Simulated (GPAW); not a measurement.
## O K-edge XANES of Sr2Ti2O5 (Cmmm)

How do site, polarisation and core hole shape the O K edge of Sr2Ti2O5 (Cmmm)?

Method: X-ray absorption from dipole matrix elements to empty bands, plane-wave PAW LDA+U, in GPAW 26.7.0.

### 1. The structure

Symmetry: Cmmm, No. 65, orthorhombic system. Conventional cell: a = 7.815 Å, b = 7.951 Å, c = 3.940 Å, α = 90.00°, β = 90.00°, γ = 90.00°. Nearest to Sr lie 10 O at 2.68 to 2.91 Å. Nearest to Ti lie 5 O at 1.95 to 1.99 Å. Nearest to O lie 2 Ti at 1.95 Å and 4 Sr at 2.78 Å. Nearest to O lie 2 Ti at 1.98 Å and 4 Sr at 2.68 to 2.91 Å. Nearest to O lie 2 Ti at 1.99 Å and 4 Sr at 2.77 Å. Farther neighbours and most contacts between anions are not listed.

Structure file:

```cif
data_structure
_symmetry_space_group_name_H-M 'P 1'
_symmetry_Int_Tables_number 1
_cell_length_a 5.5744
_cell_length_b 5.5744
_cell_length_c 3.9400
_cell_angle_alpha 90.000
_cell_angle_beta 90.000
_cell_angle_gamma 90.983
_cell_volume 122.41
loop_
_atom_site_label
_atom_site_type_symbol
_atom_site_fract_x
_atom_site_fract_y
_atom_site_fract_z
_atom_site_occupancy
Sr1 Sr 0.24650 0.75350 0.00000 1
Sr2 Sr 0.75350 0.24650 0.00000 1
Ti3 Ti 0.24960 0.24960 0.50000 1
Ti4 Ti 0.75040 0.75040 0.50000 1
O5 O 0.00000 0.00000 0.50000 1
O6 O 0.27480 0.27480 0.00000 1
O7 O 0.72520 0.72520 0.00000 1
O8 O 0.50000 0.00000 0.50000 1
O9 O 0.00000 0.50000 0.50000 1
```

### 2. The field without a hole

The ground state comes first: it tells whether the system has a gap, which decides how the excited electron is treated.

Contents of scf.py:

```python
import numpy as np
from ase import Atoms
from ase.parallel import parprint, paropen
from gpaw import GPAW, PW, FermiDirac, Mixer, MixerDif, setup_paths
from gpaw.test import gen
setup_paths.insert(0, '.')
gen('O', name='nch1s', xcname='LDA', corehole=(1, 0, 0), write_xml=True)
from gpaw.mpi import world
world.barrier()

atoms = Atoms('Sr2Ti2O5',
    cell=[[3.90773, -3.975337, 0],
     [3.90773, 3.975337, 0],
     [0, 0, 3.940037]],
    scaled_positions=[[0.246496, 0.753504, 0],
     [0.753504, 0.246496, 0],
     [0.249601, 0.249601, 0.5],
     [0.750399, 0.750399, 0.5],
     [0, 0, 0.5],
     [0.274803, 0.274803, 0],
     [0.725197, 0.725197, 0],
     [0.5, 0, 0.5],
     [0, 0.5, 0.5]],
    pbc=True)
atoms.calc = calc = GPAW(legacy_gpaw=True, mode=PW(500, force_complex_dtype=True), xc='LDA', setups={'Ti': ':d,3', 4: 'nch1s'},
    kpts={'size': (5, 5, 6), 'gamma': True}, occupations=FermiDirac(0.05),
    charge=0, mixer=Mixer(0.05, 8, 50), maxiter=150,
    convergence={'density': 0.0001, 'eigenstates': 1e-6}, txt='scf.txt')
energy = atoms.get_potential_energy() + calc.get_reference_energy()
ef = calc.get_fermi_level()
out = dict(energy=energy, fermi=ef, forces=atoms.get_forces().tolist())
parprint(f'all-electron energy {energy:.4f} eV, Fermi level {ef:.4f} eV')
ev = np.array([[calc.get_eigenvalues(k, s) for k in range(len(calc.get_ibz_k_points()))] for s in range(calc.get_number_of_spins())])
out['homo'], out['lumo'], out['counts'] = ev[ev < ef].max(), ev[ev > ef].min(), sorted(set((ev < ef).sum((0, 2)).tolist()))
out['filled'] = (ev[:, 0] < ef).sum(1).tolist()
import json
with paropen('out.json', 'w') as f:
    json.dump(out, f)
```

Command:

```sh
$ OMP_NUM_THREADS=1 mpirun -n 4 gpaw python scf.py
```

Numbers of over 12 decimals in the logs are rounded to 6 here.

The program printed:

```text
Input parameters:
  convergence: {density: 0.0001,
                eigenstates: 1e-06}
  kpts: {gamma: True,
         size: (5, 5, 6)}
  maxiter: 150
  mixer: {backend: pulay,
          beta: 0.05,
          method: separate,
          nmaxold: 8,
          weight: 50}
  mode: {ecut: 500.0,
         force_complex_dtype: True,
         name: pw}
  occupations: {fixmagmom: False,
                name: fermi-dirac,
                width: 0.05}
  setups: {4: nch1s,
           Ti: :d,3}

Initialize ...

[... PAW data sets ...]

Reference energy: -229280.908588  # eV

Spin-paired calculation

[... convergence settings ...]
Symmetries present (total): 8
  [... symmetry matrices ...]

150 k-points: 5 x 5 x 6 Monkhorst-Pack grid + [0.000000,0.000000,1/12]
36 k-points in the irreducible part of the Brillouin zone
       k-points in crystal coordinates                weights
   0:     0.00000000    0.00000000    0.00000000          1/150
   1:     0.00000000    0.00000000    0.16666667          2/150
   2:     0.00000000    0.00000000    0.33333333          2/150
   3:     0.00000000    0.00000000    0.50000000          1/150
   4:     0.20000000   -0.20000000    0.00000000          2/150
   5:     0.20000000   -0.20000000    0.16666667          4/150
   6:     0.20000000   -0.20000000    0.33333333          4/150
   7:     0.20000000   -0.20000000    0.50000000          2/150
   8:     0.20000000    0.00000000    0.00000000          4/150
   9:     0.20000000    0.00000000    0.16666667          8/150
          ...
  35:     0.40000000    0.40000000    0.50000000          2/150

Wave functions: Plane wave expansion
  Cutoff energy: 500.000 eV
  Number of coefficients (min, max): 3090, 3128
  Pulay-stress correction: 0.000000 eV/Ang^3 (de/decut=0.000000)
  Using FFTW library
  Wavefunction extrapolation:
    Improved wavefunction reuse through dual PAW basis

Occupation numbers: Fermi-Dirac:
  width: 0.0500  # eV

Eigensolver
   Davidson(niter=2)

Densities:
  Coarse grid: 30*30*21 grid
  Fine grid: 60*60*42 grid
  Total Charge: 0.000000

Density mixing:
  Method: separate
  Backend: pulay
  Linear mixing parameter: 0.05
  old densities: 8
  Width of damping distribution: 1.1
  Damping of long wavelength oscillations: 50

[... Hamiltonian set-up ...]
Number of atoms: 9
Number of atomic orbitals: 56
Number of bands in calculation: 49
Number of valence electrons: 74
Bands to converge: occupied

... initialized

Initializing position-dependent things.

Density initialized from atomic densities
Creating initial wave functions:
  49 bands from LCAO basis set

              O
        O    Ti        Ti
            O      Sr
              O       O
                 Sr

Atomic positions and initial magnetic moments

Positions:
   0 Sr     3.907730    2.015528    0.000000    ( 0.0000,  0.0000,  0.0000)
   1 Sr     3.907730   -2.015528    0.000000    ( 0.0000,  0.0000,  0.0000)
   2 Ti     1.950747   -0.000000    1.970018    ( 0.0000,  0.0000,  0.0000)
   3 Ti     5.864713   -0.000000    1.970018    ( 0.0000,  0.0000,  0.0000)
   4 O      0.000000    0.000000    1.970018    ( 0.0000,  0.0000,  0.0000)
   5 O      2.147712   -0.000000    0.000000    ( 0.0000,  0.0000,  0.0000)
   6 O      5.667748    0.000000    0.000000    ( 0.0000,  0.0000,  0.0000)
   7 O      1.953865   -1.987669    1.970018    ( 0.0000,  0.0000,  0.0000)
   8 O      1.953865    1.987669    1.970018    ( 0.0000,  0.0000,  0.0000)

Unit cell:
           periodic     x           y           z      points  spacing
  1. axis:    yes    3.907730   -3.975337    0.000000    30     0.1858
  2. axis:    yes    3.907730    3.975337    0.000000    30     0.1858
  3. axis:    yes    0.000000    0.000000    3.940037    21     0.1876

  Lengths:   5.574375   5.574375   3.940037
  Angles:   90.000000  90.000000  90.982740

Effective grid spacing dv^(1/3) = 0.1864

iter:   1   -78.016617
iter:   2   -75.126133   -0.81  -0.98
iter:   3   -69.243240   -0.61  -1.05
iter:   4   -69.247922   -1.88  -1.39
iter:   5   -69.803701   -1.59  -1.41
iter:   6   -69.375573   -1.13  -1.48
iter:   7   -69.348179   -2.37  -1.79
iter:   8   -69.092388   -2.06  -1.79
iter:   9   -69.148231   -3.09  -2.15
iter:  10   -69.130620   -3.87  -2.04
iter:  11   -69.056128   -2.47  -2.07
iter:  12   -69.063045   -2.56  -2.60
iter:  13   -69.061125c  -3.82  -2.59
iter:  14   -69.056820c  -4.00  -2.64
iter:  15   -69.055567c  -3.87  -2.91
iter:  16   -69.055799c  -4.34  -3.40
iter:  17   -69.056234c  -4.33  -3.39
iter:  18   -69.055973c  -4.70  -3.18
iter:  19   -69.056043c  -5.07  -3.81
iter:  20   -69.056041c  -5.76  -3.79
iter:  21   -69.056106c  -5.57  -3.94
iter:  22   -69.056095c  -6.94c -3.82
iter:  23   -69.056082c  -6.20c -3.90
iter:  24   -69.056151c  -6.66c -4.09c

Converged after 24 iterations.

Dipole moment: (-0.000000, 0.000000, -0.000000) |e|*Ang

Energy contributions relative to reference atoms: (reference = -229280.908588)

Kinetic:        +37.066487
Potential:      -42.115184
External:        +0.000000
XC:             -63.834842
Entropy (-ST):   -0.019714
Local:           -0.162754
SIC:             +0.000000
--------------------------
Free energy:    -69.066008
Extrapolated:   -69.056151

Showing only first 2 kpts
 Kpt  Band  Eigenvalues  Occupancy
  0    35      5.07661    2.00000
  0    36      7.51432    2.00000
  0    37      8.04541    1.97589
  0    38      8.24504    1.20381

  1    35      5.03110    2.00000
  1    36      7.57723    2.00000
  1    37      8.29053    0.75678
  1    38      8.52182    0.01185

Fermi level: 8.26571

No gap
No difference between direct/indirect transitions

Forces in eV/Ang:
  0 Sr    0.00000   -0.09546    0.00000
  1 Sr    0.00000    0.09546    0.00000
  2 Ti    0.21239    0.00000    0.00000
  3 Ti   -0.21239    0.00000    0.00000
  4 O    -0.00000    0.00000    0.00000
  5 O    -0.07691    0.00000    0.00000
  6 O     0.07691    0.00000    0.00000
  7 O    -0.00000    0.00000    0.00000
  8 O     0.00000    0.00000    0.00000
Scalar-relativistic atomic LDA calculation for O (Oxygen, Z=8)
Core hole in 1s state (1s occupation: 2.0)
300 radial gridpoints.
|------------------------------------------------|
|------------------------------------------------|
[... the atom generator's iteration count ...]

Energy contributions:
-------------------------
Kinetic:      +74.266897
XC:            -7.772280
Potential:   -141.018865
-------------------------
Total:        -74.524248

state      eigenvalue         ekin         rmax
-----------------------------------------------
1s^2.0 :   -18.772897    28.821965        0.130
2s^2.0 :    -0.872866     3.204810        0.874
2p^4.0 :    -0.337925     2.553337        0.813
-----------------------------------------------
(units: Bohr and Hartree)

Generating PAW setup
Kinetic energy of the core from tauc = 57.689706
Cutoffs:
rc(s)=1.300
rc(p)=1.130
rc(d)=1.170
rc(vbar)=1.300
rc(comp)=1.260
rc(nct)=1.300

Kinetic energy of the core states: 57.643930
Charge: 0.0
Core electrons: 2.0
Valence electrons: 6.0
Pseudo-core charge: 0.000776
Shape function alpha=6.299
Pseudo-electron charge 5.666261
state    eigenvalue         norm
--------------------------------
2s(2) :    -0.872866     1.079797
*s    :     0.127134
2p(4) :    -0.337925     0.876472
*p    :     0.662075
*d    :     0.000000
--------------------------------

Diagonalizing with gridspacing h=0.050

state   all-electron     PAW
-------------------------------
2s:      -0.872866    -0.873954
2p:      -0.337925    -0.341740
*d:                    0.050276
*f:                    0.077289
-------------------------------
all-electron energy -229349.9647 eV, Fermi level 8.2657 eV
```

Run time: 60 s. Hardware: 4 MPI ranks of Intel Xeon Platinum 8488C (Sapphire Rapids), shared host; peak memory 0.25 GiB; 3.9 min of CPU time.

The mesh shows no gap, so the system is treated as a metal and the core electron is put at the Fermi level (neutral cell).

### 3. Spectrum without a core hole, O atom 5

This cheap baseline ignores the attraction of the hole: it shows the absorber's empty states as they are in the ground state. The data set with a hole of occupation 0 only carries the core orbital.

The absorber has 2 Ti at 1.95 Å (linear, site symmetry mmm).

Contents of xas.py:

```python
import numpy as np
from ase import Atoms
from ase.parallel import parprint, paropen
from gpaw import GPAW, PW, FermiDirac, Mixer, MixerDif, setup_paths
from gpaw.test import gen
setup_paths.insert(0, '.')
gen('O', name='nch1s', xcname='LDA', corehole=(1, 0, 0), write_xml=True)
from gpaw.mpi import world
world.barrier()

atoms = Atoms('Sr2Ti2O5',
    cell=[[3.90773, -3.975337, 0],
     [3.90773, 3.975337, 0],
     [0, 0, 3.940037]],
    scaled_positions=[[0.246496, 0.753504, 0],
     [0.753504, 0.246496, 0],
     [0.249601, 0.249601, 0.5],
     [0.750399, 0.750399, 0.5],
     [0, 0, 0.5],
     [0.274803, 0.274803, 0],
     [0.725197, 0.725197, 0],
     [0.5, 0, 0.5],
     [0, 0.5, 0.5]],
    pbc=True)
atoms.calc = calc = GPAW(legacy_gpaw=True, mode=PW(500, force_complex_dtype=True), xc='LDA', setups={'Ti': ':d,3', 4: 'nch1s'},
    kpts={'size': (6, 6, 9), 'gamma': True}, occupations=FermiDirac(0.1),
    charge=0, mixer=Mixer(0.05, 8, 50), maxiter=150,
    convergence={'density': 0.0001, 'eigenstates': 1e-6}, txt='scf.txt')
energy = atoms.get_potential_energy() + calc.get_reference_energy()
ef = calc.get_fermi_level()
out = dict(energy=energy, fermi=ef, forces=atoms.get_forces().tolist())
parprint(f'all-electron energy {energy:.4f} eV, Fermi level {ef:.4f} eV')
ev = np.array([[calc.get_eigenvalues(k, s) for k in range(len(calc.get_ibz_k_points()))] for s in range(calc.get_number_of_spins())])
out['homo'], out['lumo'], out['counts'] = ev[ev < ef].max(), ev[ev > ef].min(), sorted(set((ev < ef).sum((0, 2)).tolist()))
out['filled'] = (ev[:, 0] < ef).sum(1).tolist()

from ase.units import Ha
from gpaw.xas import dipole_matrix_elements
nb = int(calc.get_number_of_electrons() / 2) + 86
top, nb = nb, nb + 8 + nb // 12
nscf = calc.fixed_density(kpts={'size': (4, 4, 5), 'gamma': True}, nbands=nb,
    convergence={'bands': top, 'eigenstates': 5e-3}, maxiter=60, txt='nscf.txt')
cell = atoms.cell.array
ops = [cell.T @ U.T @ np.linalg.inv(cell.T) for U in nscf.wfs.kd.symmetry.op_scc]
E = np.arange(-25, 34, 0.1)
fwhm = np.interp(E, [4, 25], [0.9, 3.5])
Y, X, zero, highest = 0, 0, 1e9, 1e9
for spin in range(nscf.get_number_of_spins()):
    wfs = nscf.wfs
    mine = wfs.bd.get_slice()  # this rank's bands
    A = dipole_matrix_elements(wfs.setups[4])
    eps = np.zeros((wfs.kd.nibzkpts, nb))
    d = np.zeros((3, A.shape[1], wfs.kd.nibzkpts, nb), complex)
    for kpt in wfs.kpt_u:
        if kpt.s == spin and 4 in kpt.P_ani:
            eps[kpt.k, mine] = kpt.eps_n * Ha
            d[:, :, kpt.k, mine] = (kpt.weight * wfs.nspins / 2) ** 0.5 * np.inner(A, kpt.P_ani[4])
    world.sum(eps)
    world.sum(d)
    T = np.einsum('amkn,bmkn->abkn', d, d.conj()).real
    T = sum(np.einsum('ai,ijkn,bj->abkn', R, T, R) for R in ops) / len(ops)
    empty = eps > ef
    zero, highest = min(zero, eps[empty].min()), min(highest, eps[:, top - 1].min())
    lines = [(eps, T, empty)] if spin == 0 else lines + [(eps, T, empty)]
for eps, T, empty in lines:
    f = np.einsum('aakn->akn', T).reshape(3, -1)
    x = eps.ravel() - zero
    w = np.interp(x, E, fwhm) / 2.35482
    g = np.exp(-0.5 * ((E[:, None] - x) / w) ** 2) / (w * (2 * np.pi) ** 0.5)
    Y = Y + (f * empty.ravel()) @ g.T
    X = X + (f * ~empty.ravel()) @ g.T
out.update(E=E.round(2).tolist(), xas=Y.tolist(), xes=X.tolist(), zero=zero, valid=highest - zero, nk=len(eps), nb=nb)
for i in range(0, len(E), 10):
    parprint(f'{E[i]:7.2f}', *(f'{v:10.3e}' for v in Y[:, i]))
import json
with paropen('out.json', 'w') as f:
    json.dump(out, f)
```

Command:

```sh
$ OMP_NUM_THREADS=1 mpirun -n 4 gpaw python xas.py
```

The program printed:

```text
Input parameters:
  convergence: {density: 0.0001,
                eigenstates: 1e-06}
  kpts: {gamma: True,
         size: (6, 6, 9)}
  maxiter: 150
  mixer: {backend: pulay,
          beta: 0.05,
          method: separate,
          nmaxold: 8,
          weight: 50}
  mode: {ecut: 500.0,
         force_complex_dtype: True,
         name: pw}
  occupations: {fixmagmom: False,
                name: fermi-dirac,
[...]
*p    :     0.662075
*d    :     0.000000
--------------------------------

Diagonalizing with gridspacing h=0.050

state   all-electron     PAW
-------------------------------
2s:      -0.872866    -0.873954
2p:      -0.337925    -0.341740
*d:                    0.050276
*f:                    0.077289
-------------------------------
all-electron energy -229349.9531 eV, Fermi level 8.2591 eV
[...]
32.00  5.510e-05  6.925e-05  8.774e-05
  33.00  6.908e-05  7.813e-05  8.584e-05
[key lines of the parts left out:]
Converged after 23 iterations.
Dipole moment: (-0.000000, 0.000000, -0.000000) |e|*Ang
Free energy:    -69.094634
Fermi level: 8.25914
```

Wall time 1.9 min (4 MPI ranks); peak memory 0.38 GiB; 7.6 min of CPU time.

The O K spectrum, O atom 5, no core hole (energy from the lowest empty level; intensity scaled to a mean of 1 over the first 20 eV; polarised curves are means over the symmetry-equivalent atoms):

| E (eV) | isotropic | ε ∥ x | ε ∥ y | ε ∥ z |
| --- | --- | --- | --- | --- |
| -2.0 | 0.00 | 0.00 | 0.00 | 0.00 |
| -1.5 | 0.00 | 0.00 | 0.00 | 0.00 |
| -1.0 | 0.00 | 0.00 | 0.00 | 0.00 |
| -0.5 | 0.04 | 0.04 | 0.06 | 0.01 |
| 0.0 | 0.30 | 0.24 | 0.59 | 0.07 |
| 0.5 | 0.81 | 0.46 | 1.30 | 0.68 |
| 1.0 | 1.36 | 0.43 | 1.09 | 2.56 |
| 1.5 | 1.53 | 0.70 | 1.31 | 2.60 |
| 2.0 | 1.37 | 1.86 | 1.10 | 1.16 |
| 2.5 | 1.11 | 2.41 | 0.47 | 0.45 |
| 3.0 | 1.40 | 2.55 | 0.75 | 0.89 |
| 3.5 | 1.52 | 1.82 | 1.36 | 1.39 |
| 4.0 | 1.28 | 1.31 | 1.28 | 1.26 |
| 4.5 | 1.39 | 1.49 | 1.04 | 1.66 |
| 5.0 | 1.82 | 1.53 | 1.49 | 2.45 |
| 5.5 | 1.80 | 1.19 | 1.95 | 2.26 |
| 6.0 | 1.32 | 1.04 | 1.54 | 1.39 |
| 6.5 | 0.90 | 0.86 | 1.06 | 0.77 |
| 7.0 | 0.64 | 0.43 | 0.90 | 0.57 |
| 7.5 | 0.57 | 0.16 | 0.90 | 0.66 |
| 8.0 | 0.70 | 0.11 | 1.04 | 0.95 |
| 8.5 | 0.85 | 0.14 | 1.15 | 1.25 |
| 9.0 | 0.86 | 0.19 | 1.12 | 1.27 |
| 9.5 | 0.78 | 0.25 | 1.01 | 1.07 |
| 10.0 | 0.76 | 0.37 | 0.98 | 0.92 |
| 10.5 | 0.87 | 0.60 | 1.09 | 0.93 |
| 11.0 | 1.11 | 1.05 | 1.23 | 1.04 |
| 11.5 | 1.38 | 1.76 | 1.28 | 1.10 |
| 12.0 | 1.57 | 2.52 | 1.19 | 1.01 |
| 12.5 | 1.59 | 2.94 | 0.99 | 0.84 |
| 13.0 | 1.40 | 2.80 | 0.75 | 0.65 |
| 13.5 | 1.09 | 2.27 | 0.52 | 0.48 |
| 14.0 | 0.78 | 1.65 | 0.35 | 0.33 |
| 14.5 | 0.56 | 1.16 | 0.26 | 0.24 |
| 15.0 | 0.44 | 0.85 | 0.25 | 0.23 |
| 15.5 | 0.42 | 0.68 | 0.31 | 0.26 |
| 16.0 | 0.44 | 0.59 | 0.41 | 0.32 |
| 16.5 | 0.50 | 0.54 | 0.55 | 0.41 |
| 17.0 | 0.57 | 0.52 | 0.67 | 0.52 |
| 17.5 | 0.64 | 0.50 | 0.78 | 0.66 |
| 18.0 | 0.72 | 0.48 | 0.86 | 0.81 |
| 18.5 | 0.78 | 0.46 | 0.94 | 0.95 |
| 19.0 | 0.83 | 0.44 | 1.00 | 1.05 |
| 19.5 | 0.84 | 0.41 | 1.03 | 1.09 |
| 20.0 | 0.82 | 0.39 | 1.02 | 1.06 |
| 20.5 | 0.78 | 0.37 | 0.97 | 0.99 |
| 21.0 | 0.71 | 0.35 | 0.89 | 0.90 |
| 21.5 | 0.65 | 0.33 | 0.81 | 0.80 |
| 22.0 | 0.59 | 0.32 | 0.73 | 0.71 |
| 22.5 | 0.54 | 0.30 | 0.67 | 0.64 |
| 23.0 | 0.50 | 0.29 | 0.62 | 0.59 |
| 23.5 | 0.47 | 0.27 | 0.58 | 0.55 |
| 24.0 | 0.45 | 0.26 | 0.55 | 0.53 |
| 24.5 | 0.44 | 0.26 | 0.54 | 0.52 |
| 25.0 | 0.45 | 0.28 | 0.53 | 0.53 |
| 25.5 | 0.46 | 0.30 | 0.53 | 0.55 |
| 26.0 | 0.49 | 0.34 | 0.53 | 0.58 |
| 26.5 | 0.51 | 0.39 | 0.54 | 0.61 |
| 27.0 | 0.54 | 0.45 | 0.54 | 0.63 |
| 27.5 | 0.56 | 0.49 | 0.55 | 0.65 |
| 28.0 | 0.58 | 0.53 | 0.55 | 0.66 |
| 28.5 | 0.59 | 0.55 | 0.55 | 0.67 |
| 29.0 | 0.60 | 0.56 | 0.55 | 0.68 |
| 29.5 | 0.61 | 0.56 | 0.56 | 0.71 |
| 30.0 | 0.63 | 0.55 | 0.57 | 0.76 |
| 30.5 | 0.66 | 0.55 | 0.60 | 0.82 |
| 31.0 | 0.69 | 0.55 | 0.65 | 0.88 |
| 31.5 | 0.73 | 0.57 | 0.70 | 0.93 |
| 32.0 | 0.77 | 0.60 | 0.76 | 0.96 |

Main maxima below 24 eV (height): 1.4 eV (1.55), 3.3 eV (1.56), 5.2 eV (1.90), 8.8 eV (0.87), 12.3 eV (1.61) and 19.5 eV (0.84). A K edge sees empty p states; the first features are O p mixed into the empty d states of the Ti neighbours, and the broad ones above probably into the cations' higher empty bands.

The same matrix elements for filled bands give the O K emission of O atom 5 (ground-state approximation; energy from the lowest empty level, largest value 1):

| E (eV) | emission |
| --- | --- |
| -24.00 | 0.00 |
| -23.25 | 0.00 |
| -22.50 | 0.00 |
| -21.75 | 0.00 |
| -21.00 | 0.00 |
| -20.25 | 0.00 |
| -19.50 | 0.00 |
| -18.75 | 0.00 |
| -18.00 | 0.00 |
| -17.25 | 0.00 |
| -16.50 | 0.00 |
| -15.75 | 0.00 |
| -15.00 | 0.00 |
| -14.25 | 0.00 |
| -13.50 | 0.00 |
| -12.75 | 0.00 |
| -12.00 | 0.00 |
| -11.25 | 0.00 |
| -10.50 | 0.00 |
| -9.75 | 0.00 |
| -9.00 | 0.00 |
| -8.25 | 0.00 |
| -7.50 | 0.05 |
| -6.75 | 0.64 |
| -6.00 | 0.87 |
| -5.25 | 0.39 |
| -4.50 | 0.40 |
| -3.75 | 0.52 |
| -3.00 | 0.08 |
| -2.25 | 0.00 |
| -1.50 | 0.00 |
| -0.75 | 0.03 |
| 0.00 | 0.03 |
| 0.75 | 0.00 |
| 1.50 | 0.00 |
| 2.25 | 0.00 |
| 3.00 | 0.00 |

Emission maxima: -6.2 eV (1.00) and -4.0 eV (0.59).

[end of part 1 of 5]

[Banner, clock and machine lines of the logs are left out without a mark of their own.]

[Logs are printed without paths, hosts, clocks, repeated set-up lines and the standing remarks that a program may print on its own settings, such as how far it seeks lower states.]

[Hosts, paths, dates, database ids (printed as entryN), source tags and the programs' standing remarks are cut or masked in the printed files.]

[Lists of maxima count a maximum above −3 eV only where it reaches 4 % of the highest in the window and stands out from its surroundings by 2 % of it (1.5 % where it reaches 55 %); shoulders and weaker maxima are passed over, and of the rest the first, up to two pre-edge ones and the few strongest are named.]
